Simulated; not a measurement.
# HgO (model cell, started as CsCl type): following an unstable mode

Aim: this structure of HgO (model cell, started as CsCl type) is to be tested for unstable modes, and one is followed downhill.

Program: an electronic-structure code. Level of theory: DFT PBEsol, scalar-relativistic, plane waves, PAW. Results are calculated unless marked as measured.

The structure was built from a prototype and need not be the compound's stable phase.

### 1. Starting point

The structure is cubic, space group Pm-3m (No. 221). Conventional cell: a = 2.963 Å, b = 2.963 Å, c = 2.963 Å, α = 90.00°, β = 90.00°, γ = 90.00°. Nearest to Hg lie 8 O at 2.57 Å. Nearest to O lie 8 Hg at 2.57 Å. Farther neighbours and most contacts between anions are not listed.

As a file:

```cif
data_structure
_symmetry_space_group_name_H-M 'P 1'
_symmetry_Int_Tables_number 1
_cell_length_a 2.9629
_cell_length_b 2.9629
_cell_length_c 2.9629
_cell_angle_alpha 90.000
_cell_angle_beta 90.000
_cell_angle_gamma 90.000
_cell_volume 26.01
loop_
_atom_site_label
_atom_site_type_symbol
_atom_site_fract_x
_atom_site_fract_y
_atom_site_fract_z
_atom_site_occupancy
Hg1 Hg 0.00000 0.00000 0.00000 1
O2 O 0.50000 0.50000 0.50000 1
```

### 2. The dispersion

The cell comes from relaxations at this level that are not shown. Stability and thermal properties need the whole zone. Linear response on a 4×4×4 q mesh gives force constants as far as a supercell of that size would.

input.yaml

```yaml
crystal:
  lattice:
    - [2.9628821257, 0.0, 0.0]
    - [0.0, 2.9628821257, 0.0]
    - [0.0, 0.0, 2.9628821257]
  atoms:
    - { symbol: Hg, position: [0.0, 0.0, 0.0] }
    - { symbol: O, position: [0.5, 0.5, 0.5] }
kpoints:
  mp_grid: { grid: [12, 12, 12] }
hamiltonian:
  xc: pbesol
scf:
  occupations: { method: methfessel_paxton, width: 0.15 }
output:
  eigenvalues: true
phonons:
  method: dfpt
  qmesh: [4, 4, 4]
  temperatures: { t_max: 1000, t_step: 50 }
  qpath:
    path:
      - [[0.0, 0.0, 0.0], [0.0, 0.5, 0.0], [0.5, 0.5, 0.0], [0.0, 0.0, 0.0], [0.5, 0.5, 0.5], [0.0, 0.5, 0.0]]
      - [[0.5, 0.5, 0.5], [0.5, 0.5, 0.0]]
    npoints: 10
```

Command:

```
dft run input.yaml --threads 4 --pin off --max-ram 7168MiB --backend cpu --events-out ev --progress --plain --runs-dir out
```

Numbers of over 12 decimals in the logs are rounded to 6 here.

The log of the run:

```text
Engine: dft, x86_64-unknown-linux-gnu
Pseudopotentials: kind: paw
Pseudopotential: Hg, paw, valence charge 20, recommended cutoff 420 eV (normal), Hg.paw
Pseudopotential: O, paw, valence charge 6, recommended cutoff 420 eV (normal), O.paw
Functional definition: PBEsol
  exchange = pbesol_x
  correlation = pbesol_c
Crystal: 2 atoms, lattice volume = 26.010 Å³
Basis set: ecut = 420 eV, 485 PW (Γ), exchange–correlation on 40×40×40 points (8 copies of the dense FFT grid, shifted against one another)
Bands: 17, of which v1, the nominal top of the filled ones, is band 13 counted from 1 (12 counted from 0)
Symmetry: 48 space group operations
k-points: 84 of 1728
Non-local potential: Hg, projectors of the file, l = 0: 3, l = 1: 2, l = 2: 2, l = 3: 1
Non-local potential: O, projectors of the file, l = 0: 2, l = 1: 2, l = 2: 1
PAW form: soft (Blöchl's): semilocal exchange-correlation on the pseudo side does not see the compensation charge
PAW frozen core: Hg, regenerated for the run's functional, and the local potential with it (the file was generated under x = pbe(κ = 0.804, μ = 0.219515), c = pbe(β = 0.066725))
PAW frozen core: O, regenerated for the run's functional, and the local potential with it (the file was generated under x = pbe(κ = 0.804, μ = 0.219515), c = pbe(β = 0.066725))
PAW one-centre angular grid: Hg, 590 points (default); XC on 64 Gauss nodes
PAW one-centre angular grid: O, 110 points (default); XC on 64 Gauss nodes
Initial density: superposition of atomic densities (neutral atoms: chi_scale 0, normalization atom), corrected by the library's trained network
Initial wavefunctions: pseudopotential atomic-orbital guess
Functional: x = pbesol(κ = 0.804, μ = 0.123457), c = pbesol(β = 0.046)
SCF iter   1: F=—  HF=-14226.157588 eV  |F-HF|=—  |Δ(HF+E_count)|=         —  Δρ=8.76e-3  dr2=1.43e-2  ethr=1.77e-3  ⟨swp⟩=4.4  Hψ=5991  notcnv=0
preconditioner: auto → none  [metal: Δε(μ)=0.036 eV  Ē_g=14.473 eV  σ=0.150 eV  W_gap=0.20  n_scr=6 (ndim 8)  ℏωp=30.9 eV  f_vac=0.000  D(μ)=0.70/eV (n_scr^D=6)  sad-step TF]
SCF iter   2: F=—  HF=-14226.155224 eV  |F-HF|=—  |Δ(HF+E_count)|=   2.36e-3  S|Δr|=    0.00e0  Δρ=4.91e-3  dr2=4.87e-3  ethr=5.49e-5  ⟨swp⟩=1.0  Hψ=2100  notcnv=0
SCF iter   3: F=—  HF=-14226.153960 eV  |F-HF|=—  |Δ(HF+E_count)|=   1.26e-3  S|Δr|=    0.00e0  Δρ=4.23e-4  dr2=2.45e-5  ethr=1.87e-5  ⟨swp⟩=2.0  Hψ=2189  notcnv=0
SCF iter   4: F=—  HF=-14226.153959 eV  |F-HF|=—  |Δ(HF+E_count)|=   6.15e-7  S|Δr|=    0.00e0  Δρ=1.69e-4  dr2=6.02e-6  ethr=9.42e-8  ⟨swp⟩=2.2  Hψ=2260  notcnv=0
SCF iter   5: F=—  HF=-14226.153956 eV  |F-HF|=—  |Δ(HF+E_count)|=   2.74e-6  S|Δr|=    0.00e0  Δρ=1.76e-5  dr2=5.33e-8  ethr=2.31e-8  ⟨swp⟩=2.2  Hψ=2249  notcnv=0
SCF iter   6: F=—  HF=-14226.153958 eV  |F-HF|=—  |Δ(HF+E_count)|=   1.70e-6  S|Δr|=    0.00e0  Δρ=2.25e-6  dr2=7.22e-10  ethr=2.05e-10  ⟨swp⟩=2.0  Hψ=2186  notcnv=0
SCF iter   7: F=-14226.153958 eV  HF=-14226.153958 eV  |F-HF|=7.28e-12  |Δ(HF+E_count)|=  9.09e-11  S|Δr|=    0.00e0  Δρ=1.14e-7  dr2=1.87e-12  ethr=1.00e-12  ⟨swp⟩=4.0  Hψ=6642  notcnv=0
the search or the solves at the SCF's close seem to have found levels that the self-consistency loop had missed (the run counts 1). By its estimate they hold under 1e-12 electrons; where the run keeps them, the occupations were computed again with them
SCF 1 converged in 7 iterations: F = -14226.153958 eV  dr2 = 1.87e-12
  greatest PAW one-centre occupation: 1.000 electrons in one spin orbital (limit 2), on the Hg atom at site 0 (counted from 0), in its partial waves of l = 0
Initial density: read from a saved state, or passed on in memory by an earlier SCF of this step, an earlier step, the calling program or the single point that the run made first
iter 1 solved again at ethr=1.46e-8 eV; its pass at ethr=3.10e-3 eV (dr2=3.81e-6 eV) is discarded
SCF iter   1: F=—  HF=-14226.153956 eV  |F-HF|=—  |Δ(HF+E_count)|=         —  Δρ=1.88e-7  dr2=6.43e-12  ethr=1.46e-8  ⟨swp⟩=3.0  Hψ=10024  notcnv=0
eigensolver tolerance schedule: the retry pair's looser diagonalisation over-reported the residual by 592216.26 of it (diagonalisation noise at an unbounded share of the residual, at the tolerance the schedule requests for it); recorded, not acted on — ethr = c·dr2/N_el stays at c = 1.0e-1
preconditioner: auto → none  [metal: Δε(μ)=0.035 eV  Ē_g=14.504 eV  σ=0.150 eV  W_gap=0.20  n_scr=6 (ndim 8)  ℏωp=30.9 eV  f_vac=0.000  D(μ)=0.71/eV (n_scr^D=6)]
SCF iter   2: F=—  HF=-14226.153958 eV  |F-HF|=—  |Δ(HF+E_count)|=   2.39e-6  S|Δr|=    0.00e0  Δρ=6.93e-8  dr2=3.80e-13  ethr=1.00e-12  ⟨swp⟩=5.9  Hψ=5928  notcnv=0
SCF iter   3: F=-14226.153958 eV  HF=-14226.153958 eV  |F-HF|=5.46e-12  |Δ(HF+E_count)|=  1.09e-11  S|Δr|=    0.00e0  Δρ=3.23e-8  dr2=6.78e-14  ethr=1.00e-12  ⟨swp⟩=1.0  Hψ=3193  notcnv=0
SCF 2 converged in 3 iterations: F = -14226.153958 eV  dr2 = 6.78e-14
phonons: the bands overlap, so this run is a metal and interpolates without the dipole-dipole term. If the crystal is really an insulator or semiconductor, its LO-TO splitting is missing
NSCF: frozen V_eff on 84 k-points
NSCF: frozen V_eff on 196 k-points
DFPT response loops at q = (0, 0, 0) (fractional): preconditioner auto → Kerker (q_TF=auto, 2.728 Å⁻¹) (partly filled bands, converged f_vac=0.000); β = 1.00, the filter's whole step (`scf.mixing.beta` (0.50) is not read by the response loops under this deck's `scf.mixing.preconditioner`; to damp them name `kerker` or `kerker_dos`, under which they read `scf.mixing.beta`, and type it under 1.00, their step now; both keys bind the ground state too); Broyden in place of MSR1
NSCF: frozen V_eff on 1176 k-points
DFPT response loops at q = (0, 0, 0.25) (fractional): mixed as the last ones told, above
NSCF: frozen V_eff on 686 k-points
DFPT response loops at q = (0, 0, -0.5) (fractional): mixed as the last ones told, above
NSCF: frozen V_eff on 2016 k-points
DFPT response loops at q = (0, 0.25, 0.25) (fractional): mixed as the last ones told, above
NSCF: frozen V_eff on 1176 k-points
DFPT response loops at q = (0, 0.25, -0.5) (fractional): mixed as the last ones told, above
NSCF: frozen V_eff on 686 k-points
DFPT response loops at q = (0, -0.5, -0.5) (fractional): mixed as the last ones told, above
NSCF: frozen V_eff on 1872 k-points
DFPT response loops at q = (0.25, 0.25, 0.25) (fractional): mixed as the last ones told, above
NSCF: frozen V_eff on 2016 k-points
DFPT response loops at q = (0.25, 0.25, -0.5) (fractional): mixed as the last ones told, above
NSCF: frozen V_eff on 1176 k-points
DFPT response loops at q = (0.25, -0.5, -0.5) (fractional): mixed as the last ones told, above
NSCF: frozen V_eff on 392 k-points
DFPT response loops at q = (-0.5, -0.5, -0.5) (fractional): mixed as the last ones told, above
SCF converged after 7 iterations
Stability not checked: this state was not tested for a lower state beside it, because cold or Methfessel-Paxton smearing, or corrected tetrahedra, fill the levels in a way that the test cannot read (fill_not_monotonic; see scf.lower_state_search)
Free energy (F): -14226.153958 eV
Harris-Foulkes:  -14226.153958 eV  (|F-HF|=7.28e-12)
Internal energy: -14226.155674 eV  (E = F + TS)
E sigma→0 (E₀):  -14226.154387 eV
Entropy (-TS):   0.001716 eV (0.858 meV/atom)
Fermi energy:    14.775354 eV
--- Per-component energies (eV) ---
  E_band       = -319.971671
  E_kinetic    = 773.878031
  E_local      = -2432.663960  (includes V_loc(G=0)·N_el)
  E_nonlocal   = 127.475037
  E_hartree    = 1020.433066
  E_xc         = -290.052793
  E_vxc        = -352.943112  (∫ρ·V_xc dr)
  E_paw        = -9951.833868  (= ΣΔE_a)
  E_vpaw       = -476.586928  (= ΣTr[D̂ρ^β])
  E_aug_tail   = 0.003117  (compensation charges beyond the density's cutoff)
  E_ewald      = -3473.758242
  E_core_change = 0.363939  (= ΣΔE_core)
  E_smearing   = 0.001716  (= −TS)
  E_closure    = 0.000000  (closes the sum)
  Σ components = -14226.153958   (vs F -14226.153958, Δ=0.00e0)
--- Band table (eV; the first three rows and the last of 84) ---
  k-point 0: bands = [... 9 lower, 10.0030, 11.3613, 13.4017, 13.4017, 13.4017, 29.9959, 29.9959, 30.0337]
  k-point 1: bands = [... 9 lower, 10.0083, 11.0237, 13.5222, 13.5222, 13.7917, 28.3634, 29.8594, 29.9881]
  k-point 2: bands = [... 9 lower, 10.0228, 10.5238, 13.8244, 13.8244, 14.5536, 26.4578, 29.4937, 29.8278]
  k-point 83: bands = [... 9 lower, 10.6810, 14.5765, 14.5765, 14.5765, 20.0813, 20.0813, 20.0813, 20.8682]
--- Phonons (Γ-DFPT): 2 representative perturbations + reference (Σ response iterations 6) ---
  ASR residual: 6.352e-5 → 0.000e0 eV/Å²; symmetrization residual: 2.646e-6 eV/Å²
  ASR residual per site (eV/Å²): 6.35e-5 2.86e-5
  Γ frequencies (cm⁻¹): 0.00 0.00 0.00 84.46 84.46 84.46
--- Phonons (arbitrary-q DFPT): 10 irreducible q on the 4×4×4 mesh ---
  q = [0.0000, 0.0000, 0.0000] (star 1, of the zone-centre solve; hermiticity 1.36e-5, symmetrization 3.76e-11): -0.00 0.00 0.00 84.46 84.46 84.46
  q = [0.0000, 0.0000, 0.2500] (star 6, 4 solved perturbations in 1848 linear systems a pass and spin channel, the states on 588 of 1728 k-point pairs; hermiticity 5.00e-7, symmetrization 1.16e-13): -145.84 -145.84 8.60 8.60 99.92 309.34
  q = [0.0000, 0.0000, -0.5000] (star 3, 4 solved perturbations in 1078 linear systems a pass and spin channel, the states on 343 of 1728 k-point pairs; hermiticity 1.40e-7, symmetrization 8.87e-8): -232.45 -232.45 -20.95 -20.95 140.00 371.14
  q = [0.0000, 0.2500, 0.2500] (star 12, 4 solved perturbations in 3108 linear systems a pass and spin channel, the states on 1008 of 1728 k-point pairs; hermiticity 6.29e-7, symmetrization 1.13e-12): -196.50 -29.94 70.61 94.86 230.11 282.22
  q = [0.0000, 0.2500, -0.5000] (star 12, 6 solved perturbations on 588 of 1728 k-point pairs; hermiticity 4.81e-7, symmetrization 4.10e-8): -240.39 -43.02 70.82 118.18 188.82 342.12
  q = [0.0000, -0.5000, -0.5000] (star 3, 4 solved perturbations in 1078 linear systems a pass and spin channel, the states on 343 of 1728 k-point pairs; hermiticity 4.01e-8, symmetrization 2.52e-10): -240.44 -55.99 97.37 97.37 304.66 304.66
  q = [0.2500, 0.2500, 0.2500] (star 8, 2 solved perturbations on 936 of 1728 k-point pairs; hermiticity 5.18e-7, symmetrization 6.33e-12): 66.75 66.75 86.98 157.11 157.11 266.96
  q = [0.2500, 0.2500, -0.5000] (star 12, 4 solved perturbations in 3108 linear systems a pass and spin channel, the states on 1008 of 1728 k-point pairs; hermiticity 4.10e-7, symmetrization 1.50e-9): -88.69 63.01 67.29 106.28 172.70 310.95
  q = [0.2500, -0.5000, -0.5000] (star 6, 4 solved perturbations in 1848 linear systems a pass and spin channel, the states on 588 of 1728 k-point pairs; hermiticity 4.55e-7, symmetrization 8.70e-9): -116.25 59.12 97.28 97.28 260.45 260.45
  q = [-0.5000, -0.5000, -0.5000] (star 1, 2 solved perturbations on 196 of 1728 k-point pairs; hermiticity 3.02e-10, symmetrization 1.51e-10): 97.98 97.98 97.98 190.91 190.91 190.91
  sum rule: each row above includes the acoustic sum rule's correction from the zone centre's row sums; it moved no ω² by more than (0.70 cm⁻¹)²
  mesh force constants: q→R imaginary residual 2.07e-18; ASR residual 6.352e-5 → 0.000e0 eV/Å²; symmetrization residual 3.553e-15 eV/Å²
  interpolated dispersion: 62 rows × 6 modes
  density of states and harmonic sums: on the 24×24×24 q-mesh, interpolated from the force constants of a 4×4×4 supercell (no non-analytic term)
  largest difference from the sums on the solved wave vectors: F 3.68e-2 eV, S 4.30e-5 and C_V 1.57e-5 eV/K
  zero-point energy: 0.041749 eV/cell   skipped modes (ω ≤ 0): 675, of them read as no rigid motion or as one in doubt: 672 (1.474e0 modes/cell left out, lowest -241.38 cm⁻¹)   left out of the sums: 2.46e-1 of the cell's modes: C_V's classical limit lies that fraction below 3 k_B per atom; for a crystal, a wire or a layer, F and S can be off by more, and a phonons.interpolated_qmesh denser along its periods is the remedy for the sampling
```

Wall time 95 s (4 threads of Intel Xeon 6975P-C (Granite Rapids), shared host); peak memory 1.3 GiB.

This step gave:

```yaml
volume_per_atom: 13.01 Å³
gap_on_the_k_mesh: 0 eV
sum_rule_residual_before_enforcement: 6.35e-5 eV/Å²
lowest_frequency_on_the_path: -241.4 cm⁻¹
point_group: m-3m
highest_frequency_on_the_path_or_at_a_solved_wavevector: 371.1 cm⁻¹
highest_optical_mode_at_the_zone_centre_no_lo_to_term: 84.46 cm⁻¹
lowest_optical_zone_centre_mode: 84.46 cm⁻¹
lowest_mode_on_the_q_mesh_acoustic_modes_at_gamma_apart: -240.4 cm⁻¹
```

Frequencies (cm⁻¹) solved at each irreducible wavevector; negative means imaginary. Frequencies by wavevector, by row:

```
q in reciprocal lattice units  star  mode 1  mode 2  mode 3  mode 4  mode 5  mode 6
                        0 0 0     1       0       0       0    84.5    84.5    84.5
                     0 0 0.25     6  -145.8  -145.8     8.6     8.6    99.9   309.3
                     0 0 -0.5     3  -232.4  -232.4   -20.9   -20.9     140   371.1
                  0 0.25 0.25    12  -196.5   -29.9    70.6    94.9   230.1   282.2
                  0 0.25 -0.5    12  -240.4     -43    70.8   118.2   188.8   342.1
                  0 -0.5 -0.5     3  -240.4     -56    97.4    97.4   304.7   304.7
               0.25 0.25 0.25     8    66.8    66.8      87   157.1   157.1     267
               0.25 0.25 -0.5    12   -88.7      63    67.3   106.3   172.7   310.9
               0.25 -0.5 -0.5     6  -116.2    59.1    97.3    97.3   260.4   260.4
               -0.5 -0.5 -0.5     1      98      98      98   190.9   190.9   190.9
```

Interpolated from a 4×4×4 q mesh. The phonon branches at the labelled points (cm⁻¹):

```csv
point,branch 1,branch 2,branch 3,branch 4,branch 5,branch 6
Γ,0,0,0,84,84,84
halfway,-146,-146,9,9,100,309
X,-232,-232,-21,-21,140,371
halfway,-240,-43,71,118,189,342
M,-240,-56,97,97,305,305
halfway,-196,-30,71,95,230,282
Γ,0,0,0,84,84,84
halfway,67,67,87,157,157,267
R,98,98,98,191,191,191
halfway,-89,63,67,106,173,311
X,-232,-232,-21,-21,140,371
jump to R,98,98,98,191,191,191
halfway,-116,59,97,97,260,260
M,-240,-56,97,97,305,305
```

The phonon branches as a text plot (rows in cm⁻¹):

```
    358 |     ******                                  ****
    333 |    *      **                               *
    307 |   *         *******                       *          **
    282 |            **  **  *                     *          *
    256 |                  ** *        *****      *          *
    231 |  *        *        *              *    *         **
    205 |                     **     **      *  ****      *
    180 |                      *           ******   *     *
    154 | *                     *   *  ****      *
    129 |     ******            *    **           *  ***** *
    103 |*  **     ***********   * **       **********    *******
     78 |* *        **    ****** **  *******      ***      **
     52 | *       **          ***   ****           ****      *
     27 |* *                    ** **                 **    *
      1 |*  **                 *  *
    -24 | *   *****          **  *                      **    *
    -50 |          **********   *                              **
    -76 |  *                                          *
   -101 |                                           *
   -127 |         *            *                             *
   -152 |   *                 *                      *
   -178 |    *                                        **
   -203 |     *              *                         *      *
   -229 |      **************                           **     **
         Γ      X      M          Γ            R        X|R     M
```

Symmetry leaves 10 wavevectors to solve. The lowest mode among them, the acoustic zeros apart, lies at q = (0, -0.5, -0.5) and is imaginary, 240.4i cm⁻¹, so the energy falls along it.

### 3. The mode frozen in, largest atomic shift 0 Å

The mode followed lies at q = (0, 0.25, -0.5) with frequency 240.4i cm⁻¹, the softest among the wavevectors solved. At small amplitude the distorted cell has space group no. 67 by a symmetry search on the positions. The undistorted cell that holds it gives the zero of energy on the same k mesh.

System of this step: HgO (model cell, started as CsCl type). The structure is cubic, space group Pm-3m (No. 221). Conventional cell: a = 2.963 Å, b = 2.963 Å, c = 2.963 Å, α = 90.00°, β = 90.00°, γ = 90.00°. Hg has 8 O at 2.57 Å nearest. Nearest to O lie 8 Hg at 2.57 Å. Farther neighbours and most contacts between anions are not listed.

input.yaml

```yaml
crystal:
  lattice:
    - [-2.9628821257, 0.0, 0.0]
    - [0.0, 0.0, -5.9257642513]
    - [0.0, -5.9257642513, -2.9628821257]
  atoms:
    - { symbol: Hg, position: [1.0, 0.75, 0.5] }
    - { symbol: Hg, position: [1.0, 0.25, 0.5] }
    - { symbol: Hg, position: [1.0, 0.5, 1.0] }
    - { symbol: Hg, position: [1.0, 0.0, 1.0] }
    - { symbol: O, position: [0.5, 0.625, 0.25] }
    - { symbol: O, position: [0.5, 0.125, 0.25] }
    - { symbol: O, position: [0.5, 0.375, 0.75] }
    - { symbol: O, position: [0.5, 0.875, 0.75] }
kpoints:
  mp_grid: { grid: [10, 6, 6] }
hamiltonian:
  xc: pbesol
scf:
  occupations: { method: methfessel_paxton, width: 0.15 }
output:
  forces: true
  stress: true
  eigenvalues: true
```

The log of the run:

```text
[...]
Crystal: 8 atoms, lattice volume = 104.041 Å³
Basis set: ecut = 420 eV, 2019 PW (Γ), exchange–correlation on 40×80×90 points (8 copies of the dense FFT grid, shifted against one another)
Bands: 63, of which v1, the nominal top of the filled ones, is band 52 counted from 1 (51 counted from 0)
Symmetry: 32 space group operations
[...]
k-points: 78 of 360
[...]
k-point 0: bands = [... 48 lower, 13.4012, 14.4709, 14.4709, 14.8418, 14.8430, 17.7224, 17.7224, 18.6015, ... 7 higher]
  k-point 1: bands = [... 48 lower, 13.7912, 14.2722, 14.6604, 14.7588, 14.7599, 17.1467, 17.3366, 18.2544, ... 7 higher]
  k-point 2: bands = [... 48 lower, 14.4365, 14.5258, 14.5270, 14.5532, 14.7942, 16.2838, 16.6766, 18.6261, ... 7 higher]
  k-point 77: bands = [... 48 lower, 14.3791, 14.4879, 14.6043, 14.6342, 17.1825, 17.6096, 17.7123, 17.7240, ... 7 higher]
[key lines of the parts left out:]
SCF converged after 6 iterations
Free energy (F): -56904.615674 eV
Fermi energy:    14.764909 eV
P = ⅓ Tr σ = -0.0004 GPa (-0.004 kbar)
```

Wall time 2.7 s (4 threads); peak memory 0.7 GiB.

This step gave:

```yaml
pressure: -4.14e-4 GPa
energy_from_the_undistorted_cell: 0 meV/atom
```

The run ends at a pressure of 0.00 GPa.

(Continued in part 2 of 3.)

[Logs are printed without paths, hosts, clocks, repeated set-up lines and the standing remarks that a program may print on its own settings, such as how far it seeks lower states.]

[Hosts, paths, dates, database ids (printed as entryN), source tags and the programs' standing remarks are cut or masked in the printed files.]
